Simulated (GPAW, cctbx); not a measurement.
# Bonding in MgBr2 as X-rays see it

Question: by how much does bonding change the X-ray structure factors of MgBr2, how firmly does DFT give the change, and what does a routine refinement make of it?

The structure was built from the CdI2 structure type, with a starting volume within about 10 % of a database entry's, and then relaxed; it need not be the stable form. All numbers below are calculated.

**1. Relax the structure**

The density hangs on the geometry, so cell and atoms are relaxed first, with the symmetry held. The cutoff is set higher than for the density because stress converges slowly with plane waves.

Settings: GPAW 26.7.0, PBE, 570 eV, 4×4×3 k-points (along the axes of the calculation cell), Fermi–Dirac width 0.05 eV, BFGS to 0.03 eV/Å.

```text
cell
1.0
     3.988216025    0.000000000    0.000000000
    -1.994108013    3.453896394    0.000000000
     0.000000000    0.000000000    6.282895050
Mg Br
1 2
Direct
0.000000000 0.000000000 0.000000000
0.333333333 0.666666667 0.250000000
0.666666667 0.333333333 0.750000000
```

```console
$ OMP_NUM_THREADS=1 gpaw python run.py > gpaw.log
```

```text
BFGS:    0       -9.267431        0.630304
BFGS:    1       -9.285579        0.560967
BFGS:    2       -9.344916        0.266325
BFGS:    3       -9.346461        0.197837
...
BFGS:   12       -9.381193        0.078254
BFGS:   13       -9.383109        0.048335
BFGS:   14       -9.383787        0.013794
cell  3.8916 3.8916 7.0694  90.00 90.00 120.00
volume 92.717 A^3, largest force 0.010 eV/A, largest stress 0.07 GPa
```

The cell moved far, while the k-mesh and basis were chosen for the start, so the final shape may be somewhat biased.

After 14 steps the volume has changed by +7.1 % and the energy by -0.116 eV; the largest stress left is 0.07 GPa. It took 2.8 min on 1 core of Intel(R) Xeon(R) Processor @ 2.80GHz (Skylake/Cascade Lake) (shared host), peak memory 0.22 GiB.

Relaxed structure: P-3m1 (no. 164), a = 3.8916 Å, b = 3.8916 Å, c = 7.0694 Å, α = 90.00°, β = 90.00°, γ = 120.00°.

```
atom  mult.    x    y       z
 Br1      2  1/3  2/3  0.2122
 Mg1      1    0    0       0
```

**2. The all-electron density**

X-rays see the whole electron density, so the PAW density is rebuilt with its core regions. Subtracting spherical free atoms from the same code cancels the cores and leaves the deformation density Δρ, the part due to bonding.

Settings: PBE, 450 eV, 6×6×3 k-points (along the axes of the calculation cell), Fermi–Dirac width 0.05 eV; primitive cell of 3 atoms.

```console
$ OMP_NUM_THREADS=1 gpaw python run.py > gpaw.log
```

```text
|iter:   1|       0s |   -9.544349 | -0.18 |       |
|iter:   2|       2s |   -9.508903 | -1.89 | -1.30 |
|iter:   3|       3s |   -9.374335 | -1.41 | -1.33 |
...
|iter:   8|      10s |   -9.370471c| -6.27 | -3.95 |
|iter:   9|      12s |   -9.370471c| -7.24 | -4.64c|
|iter:  10|      13s |   -9.370471c| -7.74c| -5.62c|
```

```text
grid (40, 40, 70)  electrons 82.000  moved by bonding 0.507 e
deformation density beyond 0.5 A of the nuclei: max 0.080, min -0.055 e/A^3
atom        x       y       z   Voronoi charge  moment
Br1    0.3333  0.6667  0.2122     -0.167       0.00
Br2    0.6667  0.3333  0.7878     -0.167       0.00
Mg3    0.0000  0.0000  0.0000      0.334       0.00
mean inner potential of superposed free atoms 9.886 V
total magnetic moment 0.000 muB
```

Deformation density in a plane through the shortest contact of the Br atom at the origin, in 0.01 e/Å³ (clipped at ±99); x from -1.6 to 4.3 Å, y from 2.4 down to -2.4 Å:

```text
  6   0  -4   .   .   0  -3   2   6   1   .   .   0   0   0   0
  2  -1  -4  -4  -2  -4  -3   0   3   3   2   4   3   1   0   0
  0  -1  -2  -1   1   0  -1   0   1   3   6   8   5   1   0   0
  0   0   1   5   7   5   2   0   0   0   2   2   0  -1  -1   0
  0   0   2   5   6   4   4   2  -1  -3  -4  -3  -4  -3  -1   2
  0   0   0  -1   .  -3   4   5   0  -4   0   .  -1  -4   1   6
  0   0   0   .   .   .   5   7   1  -3   .   .   .  -3   2   8
  0   0   1   3   .  -1   4   5   0  -4   0   .  -1  -4   1   5
  0   0   1   2   1   0   2   1  -1  -4  -4  -3  -4  -3   0   2
  0   0   0   0   0   0   0   0  -1  -1   1   2   1   0   0   0
  0   0   0   0   0   0   0   0   0   1   5   8   6   3   1  -1
  0   0   0   0   0   0   0   0   0   2   4   3   2   4   3   0
  0   0   0   0   0   0   0   0   0   0  -1   .   .   3   6   1
```

Atoms in or within 0.15 Å of the plane: Br (0.0, 0.0), Mg (2.7, 0.0) Å. Dots mark points within about 0.45 Å of a nucleus; large values next to them are atomic features.

Br gains most (-0.17 e) and Mg loses most (+0.33 e), as electronegativity suggests. Such charges fall far short of formal ones, since overlapping free atoms already put density on their neighbours. Along the shortest contact from the Br atom at the map's origin, Br–Mg at 2.70 Å, Δρ is +0.05 e/Å³ at the midpoint and highest, +0.08, 1.07 Å from Br (points within 0.5 Å of a nucleus left out): little sits at the middle, as in a polar contact, whose build-up shifts to the more electronegative atom. Point values carry grid noise of about 0.01 e/Å³. The run needed 10 iterations, 20 s.

**3. From the density to structure factors**

The Fourier components of Δρ, added to those of the free atoms, give the static X-ray structure factors; the Mott–Bethe relation turns them into the Fourier components V of the potential that fast electrons feel.

```text
static structure factors of the conventional cell: F in electrons, V (Mott-Bethe) in volts
   h  k  l      d  |F| table  |F| free   |F| DFT   change   |V| free  |V| DFT  change %
   0  0  1  7.0694    26.930    26.954    26.920   -0.034     3.744    3.828      2.3
   0  0  2  3.5347    44.609    44.599    44.799    0.200     3.490    3.367     -3.5
   1  0  0  3.3702    20.643    20.634    20.852    0.218     1.329    1.206     -9.2
   1  0  1  3.0422    47.146    47.166    47.470    0.304     3.655    3.516     -3.8
   1  0 -1  3.0422    51.840    51.873    51.911    0.038     4.947    4.930     -0.4
   1  0  2  2.4392    11.342    11.332    11.174   -0.157     1.197    1.243      3.9
   1  0 -2  2.4392    54.943    54.964    55.037    0.073     4.672    4.651     -0.5
   0  0  3  2.3565    27.002    27.041    27.235    0.194     1.845    1.792     -2.9
   1  1  0  1.9458    58.774    58.756    58.671   -0.085     4.350    4.366      0.4
   1  0  3  1.9312    57.702    57.682    57.592   -0.090     4.254    4.271      0.4
   1  0 -3  1.9312     8.671     8.697     8.629   -0.068     0.423    0.436      2.9
   1  1  1  1.8760    19.648    19.622    19.571   -0.051     1.539    1.548      0.6
   0  0  4  1.7673    36.102    36.067    35.941   -0.125     2.571    2.590      0.8
   1  1  2  1.7046    35.317    35.322    35.257   -0.066     2.144    2.154      0.4
```

The largest X-ray change is +0.30 e on 101, 0.6 % of |F|. For electrons V goes as (Z − F)/g², so a change of F counts against Z − F, which is small at low angle and wherever the atoms' terms cancel: |V| of 100 moves by -9.2 % (1.33 to 1.21 V) against +1.1 % in |F|. The last three rows still change by up to 0.12 e; the table stops while the angles are still low. The tabulated Hartree–Fock atoms differ from the free DFT atoms by up to 0.04 e, so the choice of reference atom matters too.

**4. The functional ladder**

The same geometry is run with other functionals, to see whether the bonding signal is larger than the spread between approximations. Free atoms are LDA for LDA and PBE otherwise, meta-GGAs and hybrids keep PBE cores; hybrids take a coarser mesh, so PBE is repeated on it.

```csv
run,ΔF 101 (e),ΔF 100 (e),ΔF 002 (e),q(Br) (e),moved (e),time
PBE,+0.304,+0.218,+0.200,-0.167,0.507,20 s
LDA,+0.280,+0.205,+0.179,-0.159,0.467,16 s
r2SCAN,+0.342,+0.250,+0.243,-0.196,0.576,58 s
HSE06 3×3×2,+0.331,+0.243,+0.228,-0.190,0.571,19 min
PBE 3×3×2,+0.315,+0.225,+0.203,-0.171,0.521,8.6 s
```

At the base's settings ΔF(101) spans +0.280 to +0.342 e, a spread of 20 % of the PBE value; over the three listed reflections the spread is at most 32 %, so the sign holds and the size hangs on the functional. Like for like on the coarse mesh, ΔF(101) goes from +0.315 e (PBE) to +0.331 e (HSE06), at 130 times the time; the mesh alone moves PBE by +0.011 e. The hybrid runs use crystal symmetry and a single coarse mesh, with no separate check of either. Times are from shared hosts.

**5. What a spherical-atom refinement makes of it**

Routine crystallography fits spherical atoms. To see the bias, intensities are simulated from tabulated atoms plus the DFT change ΔF, so that bonding alone can misfit (4260 reflections of the full sphere, merged to the counts below, to 0.45 Å, 0.5 % proportional noise plus counting noise, assumed isotropic U as listed, Δρ smeared by the mean U) and refined with cctbx over different ranges.

| range | data | R1 | GooF | U Br1 (true 0.0085) | U Mg1 (true 0.012) | largest shift (Å) | Δρ max, min (e/Å³) |
| --- | --- | --- | --- | --- | --- | --- | --- |
| all data | 455 | 0.0033 | 1.07 | 0.0085 | 0.0120 | 0.0000 | 0.17, -0.12 |
| low resolution, d > 0.84 | 85 | 0.0027 | 1.52 | 0.0085 | 0.0119 | 0.0001 | 0.07, -0.09 |
| high order, d < 0.75 | 339 | 0.0039 | 0.94 | 0.0085 | 0.0120 | 0.0000 | 0.13, -0.11 |
| occupancies free, d > 0.7 | 138 | 0.0026 | 1.30 | 0.0084 | 0.0119 | 0.0001 | 0.08, -0.08 |

With all data GooF is 1.07, diluted by the many high-angle data; the misfit shows at low resolution; the top residual peak lies 2.76 Å from Br and 2.76 Å from Br. No U is off by more than 3 s.u. at low resolution. With Br1 held at 1 and the scale free, the other occupancies refine to Mg1 0.998(0.002), within three s.u. of full.

**6. Answer**

Bonding moves 0.51 e in the primitive cell of MgBr2 and changes the structure factors of the conventional cell in the table above by at most 0.30 e (101, 0.6 %), and among reflections above 2 % of the strongest by up to 1.4 % (102). The shortest bond, Br–Mg, has Δρ = +0.05 e/Å³ at its midpoint, low for a shared bond; with the charge transfer this is a polar contact. At the base's settings ΔF(101) spans +0.280 to +0.342 e, a spread of 20 % of the PBE value; over the three listed reflections the spread is at most 32 %, so the sign holds and the size hangs on the functional. With all data GooF is 1.07, diluted by the many high-angle data. Limits: static density, frozen cores, no spin–orbit coupling.

[Outputs are excerpts: Python notices, other lines and further rows are left out; steps that failed or that the build refused (PBEsol, TPSS) are not shown.]

[Logs are printed without paths, hosts, clocks, repeated set-up lines and the standing remarks that a program may print on its own settings, such as how far it seeks lower states.]
